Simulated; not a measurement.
# Stack of 1T-SnS2 under 1T-HfS2, upper layer turned by 180° in a perpendicular field, part 2 of 3

Aim: how the stack of 1T-SnS2 under 1T-HfS2, upper layer turned by 180° screens a field along its normal, and what the field does to its bands. A positive field points along +c.

Plane-wave DFT, PBE-D3(BJ), built-in PAW.

So far. Step 2 (Relaxing the slab): The lattice constant a goes from 3.670 to 3.640 Å.

## (3) Atoms held, field 0, start network

A sawtooth potential applies the field, turning back in the middle of the vacuum. With the dipole correction the typed value is the field outside the slab. The induced dipole is small, so the SCF threshold is tight.

The cell differs from the one that the last finished run ended in (c 47.027 → 26.842 Å).

input.yaml

```yaml
crystal:
  lattice:
    - [3.639861681, 0.0, 0.0]
    - [-1.8199308405, 3.152212682, 0.0]
    - [0.0, 0.0, 26.8424089146]
  atoms:
    - { symbol: S, position: [0.6666666667, 0.3333333333, 0.3352903247] }
    - { symbol: Sn, position: [0.0, 0.0, 0.3908804205] }
    - { symbol: S, position: [0.3333333333, 0.6666666667, 0.446364566] }
    - { symbol: S, position: [0.6666666667, 0.3333333333, 0.5571544431] }
    - { symbol: Hf, position: [0.3333333333, 0.6666666667, 0.6108849073] }
    - { symbol: S, position: [0.0, 0.0, 0.6647096753] }
kpoints:
  mp_grid: { grid: [18, 18, 1] }
  band_path:
    path: [[0, 0, 0], [0.5, 0, 0], [0.33333333, 0.33333333, 0], [0, 0, 0]]
    npoints: 16
hamiltonian:
  xc: pbe
  dispersion: d3bj
scf:
  occupations: { method: fermi_dirac, width: 0.02585 }
  convergence: { dr2_threshold: 1.0e-10 }
efield:
  axis: 3
  dipole_correction: true
  ramp_position: 0.97
  ramp_width: 0.06
  amplitude: 0
output:
  dos: { projected: true, e_range: [-6, 5] }
  write_potential: true
  write_density: true
  volumetric_format: npy
  elf: true
```

Launch:

```
dft run input.yaml --threads 4 --pin off --max-ram 8192MiB --backend cpu --events-out ev --progress --plain --runs-dir out
```

Numbers of over 12 decimals in the logs are rounded to 6 here.

Output:

```text
[...]
Crystal: 6 atoms, lattice volume = 307.980 Å³
Basis set: ecut = 420 eV, 5945 PW (Γ)
Bands: 39, of which v1, the nominal top of the filled ones, is band 32 counted from 1 (31 counted from 0)
Symmetry: 6 space group operations
[...]
k-points: 37 of 324 (time reversal used)
[...]
SCF iter   1: F=—  HF=-25361.271919 eV  |F-HF|=—  |Δ(HF+E_count)|=         —  Δρ=1.02e-3  dr2=4.05e-3  ethr=1.77e-3  p=0.000 e·Å  D=2.79e-4 V/Å  ΔV_dip=-0.01 eV  dr2_dipole=6.81e-6  V_vac-E_F(+/−)=5.80/5.80 eV  ⟨swp⟩=11.5  Hψ=7717  notcnv=0
efield: sawtooth ramp at fractional position 0.9700 (set: `efield.ramp_position`, or a place that a band, a saddle search or an elastic batch's reference lends), width 0.0600; the density the first Hamiltonian is built on has a dipole p = 0.000 e·Å; the dipole correction subtracts the counter field D = 2.79e-4 V/Å, which shifts the + side's vacuum level by -0.01 eV against the − side's; the planar-averaged density in the ramp window peaks in size at 8.9e-6 e/Å³
[...]
SCF iter   2: F=—  HF=-25361.273519 eV  |F-HF|=—  |Δ(HF+E_count)|=   1.60e-3  Δρ=5.41e-4  dr2=1.06e-3  ethr=6.33e-6  p=0.003 e·Å  D=1.97e-3 V/Å  ΔV_dip=-0.05 eV  dr2_dipole=5.54e-5  V_vac-E_F(+/−)=5.82/5.87 eV  ⟨swp⟩=2.5  Hψ=3208  notcnv=0  defer=97
[...]
SCF iter  11: F=-25361.274362 eV  HF=-25361.274362 eV  |F-HF|=2.91e-11  |Δ(HF+E_count)|=  2.95e-10  Δρ=1.28e-7  dr2=6.43e-11  ethr=1.00e-12  p=0.004 e·Å  D=2.11e-3 V/Å  ΔV_dip=-0.06 eV  dr2_dipole=9.97e-14  V_vac-E_F(+/−)=5.82/5.88 eV  ⟨swp⟩=10.6  Hψ=4799  notcnv=0
SCF 1 converged in 11 iterations: F = -25361.274362 eV  dr2 = 6.43e-11
[...]
NSCF: frozen V_eff on 49 k-points
efield: sawtooth ramp at fractional position 0.9700 (kept from the solve that this one continues, or follows in the run), width 0.0600; the density the first Hamiltonian is built on has a dipole p = 0.004 e·Å; the dipole correction subtracts the counter field D = 2.11e-3 V/Å, which shifts the + side's vacuum level by -0.06 eV against the − side's; the planar-averaged density in the ramp window peaks in size at 4.9e-8 e/Å³
[...]
SCF converged after 11 iterations
Free energy (F): -25361.274362 eV
[...]
Internal energy: -25361.274362 eV  (E = F + TS)
E sigma→0 (E₀):  -25361.274362 eV
Fermi energy:    0.368555 eV
Dipole field:    D = 0.002114 V/Å  (p = 0.003598 e·Å, saw-weighted, corrected)
Work function:   Φ+ = 5.8233 eV   Φ− = 5.8800 eV
Levels:          The Fermi level and band energies are counted from a zero that moves with the ramp; work functions are not
[...]
--- Band table (eV; the first three rows and the last of 37) ---
  k-point 0: bands = [... 28 lower, -0.5680, -0.5680, -0.2076, -0.2076, 1.8693, 1.8693, 2.0936, 2.6752, ... 3 higher]
  k-point 1: bands = [... 28 lower, -0.6102, -0.5321, -0.4458, -0.2999, 1.8940, 1.9877, 2.2317, 2.7528, ... 3 higher]
  k-point 2: bands = [... 28 lower, -1.0050, -0.5567, -0.5129, -0.4611, 1.8681, 2.2785, 2.4725, 2.9476, ... 3 higher]
  k-point 36: bands = [... 28 lower, -2.0519, -2.0331, -1.1324, -1.1214, 2.1152, 2.5964, 3.4145, 3.4450, ... 3 higher]
```

Wall time 41 s (4 threads of Intel Xeon at 2.50GHz (Skylake/Cascade Lake), shared host); peak memory 0.95 GiB; 2.6 min of CPU time.

The column dr2 measures how far the density is from self-consistency, as an energy; F and HF (Harris–Foulkes) agree once it is small.

This step gave:

| Property | Result |
| --- | --- |
| gap on the k-mesh | 1.170 eV |
| dipole along the normal | 0.003598 e·Å |
| gap along the path | 1.170 eV |
| smallest direct gap along the path | 1.721 eV |
| step between the vacuum levels | -0.05675 eV |
| ionisation energy, upper face | 6.399 eV |
| electron affinity, upper face | 5.229 eV |
| ionisation energy, lower face | 6.456 eV |
| gap, the smaller of path and mesh | 1.170 eV |

Running mean over a fixed 2.5 Å (it still follows the layers) of the planar mean; the ramp of the sawtooth is left out. The electron's electrostatic potential energy less the Fermi level by z:

z (Å), electron's electrostatic potential energy less the Fermi level (eV) and a bar from the least value:
```
      3.5       5.88 ##############################
      4.0       5.88 ##############################
      4.5       5.88 ##############################
      5.0       5.88 ##############################
      5.5       5.88 ##############################
      6.0       5.86 ##############################
      6.5       5.77 ##############################
      7.0       5.37 #############################
      7.5       3.89 ##########################
      8.0       1.72 #####################
      8.5      -0.51 ################
      9.0      -2.39 ############
      9.5      -3.60 #########
     10.0      -4.24 ########
     10.5      -4.35 ########
     11.0      -4.25 ########
     11.5      -3.60 #########
     12.0      -2.39 ############
     12.5      -0.58 ################
     13.0       1.18 ####################
     13.5       1.77 #####################
     14.0       0.95 ###################
     14.5      -1.10 ###############
     15.0      -3.86 #########
     15.5      -6.58 ###
     16.0      -7.71 
     16.5      -7.86 
     17.0      -7.45 #
     17.5      -5.54 #####
     18.0      -2.61 ###########
     18.5       0.02 #################
     19.0       2.40 ######################
     19.5       4.45 ###########################
     20.0       5.52 #############################
     20.5       5.76 ##############################
     21.0       5.81 ##############################
     21.5       5.82 ##############################
     22.0       5.82 ##############################
     22.5       5.82 ##############################
     23.0       5.82 ##############################
     23.5       5.82 ##############################
```

The density of states has structure finer than the step of the table below, so its rows give means over 0.25 eV, whole bins alone (the curve runs from -6 to 2.57 eV). Peaks (eV: height): -3.820: 10.5, -3.130: 11.3, -2.940: 15.3, -2.720: 13.4, -1.700: 8.93, -1.480: 8.99, -1.180: 11.0.

Table of density of states by energy, zero at the Fermi level of the run, which the smearing sets inside the gap; means over each step:

| energy (eV) | density of states (states/eV a cell) |
| --- | --- |
| -5.75 | 0 |
| -5.50 | 0.0179 |
| -5.25 | 1.33 |
| -5.00 | 2.64 |
| -4.75 | 3.41 |
| -4.50 | 3.27 |
| -4.25 | 3.92 |
| -4.00 | 4.40 |
| -3.75 | 6.00 |
| -3.50 | 3.24 |
| -3.25 | 6.43 |
| -3.00 | 7.44 |
| -2.75 | 6.15 |
| -2.50 | 4.23 |
| -2.25 | 2.89 |
| -2.00 | 4.56 |
| -1.75 | 6.45 |
| -1.50 | 6.88 |
| -1.25 | 7.42 |
| -1.00 | 4.19 |
| -0.75 | 1.61 |
| -0.50 | 0.0266 |
| -0.25 | 0 |
| 0.00 | 0 |
| 0.25 | 0 |
| 0.50 | 0.0330 |
| 0.75 | 0.889 |
| 1.00 | 1.89 |
| 1.25 | 2.34 |
| 1.50 | 3.46 |
| 1.75 | 3.81 |
| 2.00 | 3.33 |
| 2.25 | 1.81 |

Projected DOS per atom over height of the atomic layer and energy from the Fermi level. Layers: S Sn S S Hf S from below.

Ten even steps from '0' (0.00 states/eV) to '9' (2.25 states/eV), each cell a mean:
```
000040
121050
232070
111040
000020
000000
000000
000000
001101
909303
909514
403617
202213
413736
424778
323222
212746
112323
222222
222111
000000
000000
```
Columns: height of the atomic layer (Å) from 9 to 17.8 (not evenly spaced); rows upwards: energy from the Fermi level (eV) from -5.96 to 2.59.

The electronic bands at the labelled points (eV, zero at the Fermi level of the run, which the smearing sets inside the gap):

| point | band 29 | band 30 | band 31 | band 32 | band 33 | band 34 | band 35 | band 36 |
| --- | --- | --- | --- | --- | --- | --- | --- | --- |
| Γ | -0.94 | -0.94 | -0.58 | -0.58 | 1.50 | 1.50 | 1.73 | 2.31 |
| halfway | -1.54 | -1.47 | -0.99 | -0.93 | 1.12 | 1.77 | 2.77 | 3.15 |
| M | -1.89 | -1.64 | -1.40 | -1.13 | 0.59 | 0.88 | 3.55 | 3.59 |
| halfway | -2.49 | -2.00 | -1.56 | -1.34 | 1.38 | 1.63 | 3.29 | 3.38 |
| K | -2.42 | -2.40 | -1.50 | -1.49 | 1.75 | 2.23 | 3.05 | 3.08 |
| halfway | -2.05 | -1.73 | -1.23 | -1.03 | 1.82 | 2.07 | 2.14 | 3.56 |
| Γ | -0.94 | -0.94 | -0.58 | -0.58 | 1.50 | 1.50 | 1.73 | 2.31 |

Valence density in the ca plane at fractional y = 0.000, with atoms of Sn and S within 0.2 Å of it. It is the smooth field of the valence electrons, not physical close to the nuclei.

Ten steps, logarithmic in the rise over the least value, from '0' (0 e/Å³) to '9' (14 e/Å³), each cell a mean:
```
00001258974210000000000113443442000000000000
00011246653210000000111112344431000000000000
00112223322211000001111112233210000000000000
00122221122222100012222222221100000000000000
01122221112222100012333332111000000000000000
01122221112222100012332222111100000000000000
00112222222221100011222222222210000000000000
00011234442211000001111112344321000000000000
00001257864210000000000113444432000000000000
00001369985210000000000113432442000000000000
```
Columns run along c (16.0 Å, from fractional 0.29 to 0.88 of the cell), rows up along a (3.6 Å). Atoms in or near the plane, at fractional coordinates: Sn at (0.39, 0.00), S at (0.66, 0.00).

Electrostatic potential energy in the ca plane at fractional y = 0.000, with atoms of Sn and S within 0.2 Å of it. With pseudopotentials it is smooth inside the atoms' cores, unlike the true potential.

Values in eV, 6 rows by 16 columns, each cell a mean:
```
  6   6   6   6   6   6   5   0  -7  -8   1   5   6   4   2 -10
  6   6   6   6   6   6   5   1  -8  -7   2   5   5   2  -2  -3
  6   6   6   6   6   6   4   0   1   1   0   5   4  -2  -8  -4
  6   6   6   6   6   6   4   0   0   0   1   5   4  -1  -6  -3
  6   6   6   6   6   6   5   1 -11 -10   2   5   5   3   0  -5
  6   6   6   6   6   6   5  -1  -3  -5   1   5   6   4   3 -11
```
Columns run along c (16.0 Å, from fractional 0.07 to 0.66 of the cell; values clipped at the 3rd and 97th percentile), rows up along a (3.6 Å). Atoms in or near the plane, at fractional coordinates: Sn at (0.39, 0.00).

ELF in the ca plane at fractional y = 0.000, with atoms of Sn and S within 0.2 Å of it. It is the smooth field of the valence electrons, not physical close to the nuclei.

Ten even steps from '0' (0.00) to '9' (0.91), each cell a mean:
```
00001220012210000000000158842799752000000000
00123222122321000011221136888998631000000000
13455532223555300135653113689886310000000000
36777642235777510268874111245532000000000000
57888742136788620279984210011100000000000000
46788742135788620278974110123210000000000000
24666642234666410157763111477764200000000000
01234322223443100023432125899997521000000000
00012221012210000000111147876899742000000000
00001210002210000000000258720699852000000000
```
Columns run along c (16.0 Å, from fractional 0.29 to 0.88 of the cell), rows up along a (3.6 Å). Atoms in or near the plane, at fractional coordinates: Sn at (0.39, 0.00), S at (0.66, 0.00).

The gap is 1.17 eV, with the valence edge 6.40 eV and the conduction edge 5.23 eV under the upper vacuum level. Spin-orbit coupling, left out in this run, matters for the bands of elements this heavy.

## (4) Atoms held, field 0.05 V/Å

input.yaml: that of step 3 with these lines changed.

```diff
@@ -28,5 +28,4 @@
   ramp_width: 0.06
-  amplitude: 0
+  amplitude: 0.05
 output:
-  dos: { projected: true, e_range: [-6, 5] }
   write_potential: true
@@ -34,2 +33 @@
   volumetric_format: npy
-  elf: true
```

Output:

```text
[...]
Crystal: 6 atoms, lattice volume = 307.980 Å³
Basis set: ecut = 420 eV, 5945 PW (Γ)
Bands: 39, of which v1, the nominal top of the filled ones, is band 32 counted from 1 (31 counted from 0)
Symmetry: 6 space group operations
[...]
k-points: 37 of 324 (time reversal used)
[...]
k-point 0: bands = [... 28 lower, -0.5954, -0.5954, -0.1810, -0.1810, 1.8961, 1.8961, 2.0694, 2.6985, ... 3 higher]
  k-point 1: bands = [... 28 lower, -0.6070, -0.5586, -0.4199, -0.2741, 1.9201, 2.0146, 2.2085, 2.7760, ... 3 higher]
  k-point 2: bands = [... 28 lower, -0.9838, -0.5525, -0.4983, -0.4660, 1.8945, 2.3053, 2.4481, 2.9721, ... 3 higher]
  k-point 36: bands = [... 28 lower, -2.0305, -1.9997, -1.1516, -1.1476, 2.0885, 2.6230, 3.4402, 3.4720, ... 3 higher]
[key lines of the parts left out:]
SCF converged after 15 iterations
Free energy (F): -25361.275301 eV
Fermi energy:    0.383277 eV
Dipole field:    D = 0.019965 V/Å  (p = 0.033980 e·Å, saw-weighted, corrected)
```

Elapsed: 47 s, on 4 threads; peak memory 0.92 GiB; 3 min of CPU time.

The dipole is 0.0340 e·Å, 0.0304 e·Å from its value without field, and the gap 1.146 eV.

## (5) Atoms held, field -0.05 V/Å

input.yaml: that of step 4 with these lines changed.

```diff
@@ -28,3 +28,3 @@
   ramp_width: 0.06
-  amplitude: 0.05
+  amplitude: -0.05
 output:
```

Output:

```text
[...]
Crystal: 6 atoms, lattice volume = 307.980 Å³
Basis set: ecut = 420 eV, 5945 PW (Γ)
Bands: 39, of which v1, the nominal top of the filled ones, is band 32 counted from 1 (31 counted from 0)
Symmetry: 6 space group operations
[...]
k-points: 37 of 324 (time reversal used)
[...]
k-point 0: bands = [... 28 lower, -0.5409, -0.5409, -0.2341, -0.2341, 1.8424, 1.8424, 2.1170, 2.6522, ... 3 higher]
  k-point 1: bands = [... 28 lower, -0.6087, -0.5063, -0.4715, -0.3252, 1.8676, 1.9608, 2.2540, 2.7301, ... 3 higher]
  k-point 2: bands = [... 28 lower, -1.0207, -0.5733, -0.5264, -0.4441, 1.8415, 2.2515, 2.4960, 2.9236, ... 3 higher]
  k-point 36: bands = [... 28 lower, -2.0740, -2.0666, -1.1130, -1.0949, 2.1416, 2.5696, 3.3886, 3.4178, ... 3 higher]
[key lines of the parts left out:]
SCF converged after 14 iterations
Free energy (F): -25361.274942 eV
Fermi energy:    0.351366 eV
Dipole field:    D = -0.015734 V/Å  (p = -0.026779 e·Å, saw-weighted, corrected)
```

Run time: 42 s. Hardware: 4 threads; peak memory 0.92 GiB.

The dipole is -0.0268 e·Å, -0.0304 e·Å from its value without field, and the gap 1.190 eV.

## (6) Single point, field 0.1 V/Å

input.yaml: that of step 5 with these lines changed.

```diff
@@ -26,5 +26,5 @@
   dipole_correction: true
-  ramp_position: 0.97
-  ramp_width: 0.06
-  amplitude: -0.05
+  ramp_position: 0.9534
+  ramp_width: 0.0931
+  amplitude: 0.1
 output:
```

Output:

```text
[...]
Crystal: 6 atoms, lattice volume = 307.980 Å³
Basis set: ecut = 420 eV, 5945 PW (Γ)
Bands: 39, of which v1, the nominal top of the filled ones, is band 32 counted from 1 (31 counted from 0)
Symmetry: 6 space group operations
[...]
k-points: 37 of 324 (time reversal used)
[...]
k-point 0: bands = [... 28 lower, -0.6227, -0.6227, -0.1545, -0.1545, 1.9228, 1.9228, 2.0445, 2.7222, ... 3 higher]
  k-point 1: bands = [... 28 lower, -0.6002, -0.5855, -0.3939, -0.2480, 1.9458, 2.0413, 2.1849, 2.7997, ... 3 higher]
  k-point 2: bands = [... 28 lower, -0.9603, -0.5638, -0.4829, -0.4554, 1.9207, 2.3320, 2.4233, 2.9970, ... 3 higher]
  k-point 36: bands = [... 28 lower, -2.0096, -1.9664, -1.1734, -1.1701, 2.0617, 2.6496, 3.4658, 3.4991, ... 3 higher]
[key lines of the parts left out:]
SCF converged after 14 iterations
Free energy (F): -25361.277759 eV
Fermi energy:    0.395381 eV
Dipole field:    D = 0.037809 V/Å  (p = 0.064351 e·Å, saw-weighted, corrected)
```

Elapsed: 43 s, on 4 threads; peak memory 0.92 GiB.

The dipole is 0.0644 e·Å, 0.0608 e·Å from its value without field, and the gap 1.116 eV.

## (7) Single point, field -0.1 V/Å

input.yaml: that of step 6 with these lines changed.

```diff
@@ -28,3 +28,3 @@
   ramp_width: 0.0931
-  amplitude: 0.1
+  amplitude: -0.1
 output:
```

Output:

```text
[...]
Crystal: 6 atoms, lattice volume = 307.980 Å³
Basis set: ecut = 420 eV, 5945 PW (Γ)
Bands: 39, of which v1, the nominal top of the filled ones, is band 32 counted from 1 (31 counted from 0)
Symmetry: 6 space group operations
[...]
k-points: 37 of 324 (time reversal used)
[...]
k-point 0: bands = [... 28 lower, -0.5141, -0.5141, -0.2606, -0.2606, 1.8152, 1.8152, 2.1391, 2.6297, ... 3 higher]
  k-point 1: bands = [... 28 lower, -0.6018, -0.4967, -0.4821, -0.3494, 1.8409, 1.9337, 2.2750, 2.7083, ... 3 higher]
  k-point 2: bands = [... 28 lower, -1.0241, -0.5956, -0.5390, -0.4219, 1.8146, 2.2243, 2.5182, 2.9003, ... 3 higher]
  k-point 36: bands = [... 28 lower, -2.1004, -2.0966, -1.0933, -1.0684, 2.1677, 2.5426, 3.3624, 3.3905, ... 3 higher]
[key lines of the parts left out:]
SCF converged after 14 iterations
Free energy (F): -25361.277040 eV
Fermi energy:    0.332174 eV
Dipole field:    D = -0.033585 V/Å  (p = -0.057161 e·Å, saw-weighted, corrected)
```

Elapsed: 44 s, on 4 threads; peak memory 0.93 GiB.

The dipole is -0.0572 e·Å, -0.0608 e·Å from its value without field, and the gap 1.205 eV.

## (8) Atoms held, field 0.2 V/Å

input.yaml: that of step 7 with these lines changed.

```diff
@@ -28,3 +28,3 @@
   ramp_width: 0.0931
-  amplitude: -0.1
+  amplitude: 0.2
 output:
```

Output:

```text
[...]
Crystal: 6 atoms, lattice volume = 307.980 Å³
Basis set: ecut = 420 eV, 5945 PW (Γ)
Bands: 39, of which v1, the nominal top of the filled ones, is band 32 counted from 1 (31 counted from 0)
Symmetry: 6 space group operations
[...]
k-points: 37 of 324 (time reversal used)
[...]
k-point 0: bands = [... 28 lower, -0.6779, -0.6638, -0.1018, -0.1018, 1.9756, 1.9756, 1.9930, 2.7696, ... 3 higher]
  k-point 1: bands = [... 28 lower, -0.6400, -0.5795, -0.3419, -0.1958, 1.9941, 2.0941, 2.1381, 2.8476, ... 3 higher]
  k-point 2: bands = [... 28 lower, -0.9111, -0.6081, -0.4499, -0.4134, 1.9721, 2.3722, 2.3849, 3.0469, ... 3 higher]
  k-point 36: bands = [... 28 lower, -1.9706, -1.9004, -1.2240, -1.2055, 2.0075, 2.7021, 3.5163, 3.5525, ... 3 higher]
[key lines of the parts left out:]
SCF converged after 16 iterations
Free energy (F): -25361.287234 eV
Fermi energy:    0.412047 eV
Dipole field:    D = 0.073522 V/Å  (p = 0.125134 e·Å, saw-weighted, corrected)
```

It took 46 s on 4 threads; peak memory 0.92 GiB; 2.9 min of CPU time.

The dipole is 0.125 e·Å, 0.122 e·Å from its value without field, and the gap 1.043 eV.

## (9) Single point, field -0.2 V/Å

input.yaml: that of step 8 with these lines changed.

```diff
@@ -28,3 +28,3 @@
   ramp_width: 0.0931
-  amplitude: 0.2
+  amplitude: -0.2
 output:
```

Output:

```text
[...]
Crystal: 6 atoms, lattice volume = 307.980 Å³
Basis set: ecut = 420 eV, 5945 PW (Γ)
Bands: 39, of which v1, the nominal top of the filled ones, is band 32 counted from 1 (31 counted from 0)
Symmetry: 6 space group operations
[...]
k-points: 37 of 324 (time reversal used)
[...]
k-point 0: bands = [... 28 lower, -0.4625, -0.4625, -0.3121, -0.3121, 1.7608, 1.7608, 2.1792, 2.5879, ... 3 higher]
  k-point 1: bands = [... 28 lower, -0.5806, -0.5380, -0.4517, -0.3801, 1.7869, 1.8792, 2.3118, 2.6690, ... 3 higher]
  k-point 2: bands = [... 28 lower, -0.9936, -0.6457, -0.5606, -0.3724, 1.7605, 2.1698, 2.5575, 2.8579, ... 3 higher]
  k-point 36: bands = [... 28 lower, -2.1680, -2.1432, -1.0532, -1.0151, 2.2191, 2.4884, 3.3098, 3.3357, ... 3 higher]
[key lines of the parts left out:]
SCF converged after 16 iterations
Free energy (F): -25361.285795 eV
Fermi energy:    0.296067 eV
Dipole field:    D = -0.069297 V/Å  (p = -0.117944 e·Å, saw-weighted, corrected)
```

Elapsed: 44 s, on 4 threads; peak memory 0.92 GiB.

The dipole is -0.118 e·Å, -0.122 e·Å from its value without field, and the gap 1.224 eV.

(Continued in part 3 of 3.)

[Logs are printed without paths, hosts, clocks, repeated set-up lines and the standing remarks that a program may print on its own settings, such as how far it seeks lower states.]

[Hosts, paths, dates, database ids (printed as entryN), source tags and the programs' standing remarks are cut or masked in the printed files.]

[Maps of the electrostatic potential energy from the program leave out the sawtooth potential of an applied field or a dipole correction, so their vacuum need not be flat; planar profiles and work functions include it.]

[The density of states shown here was stored with 400 of the rows of the run's finer table, so its peaks can read low, often by over a quarter, or be missed, and its means over a window can be off by a tenth or more.]
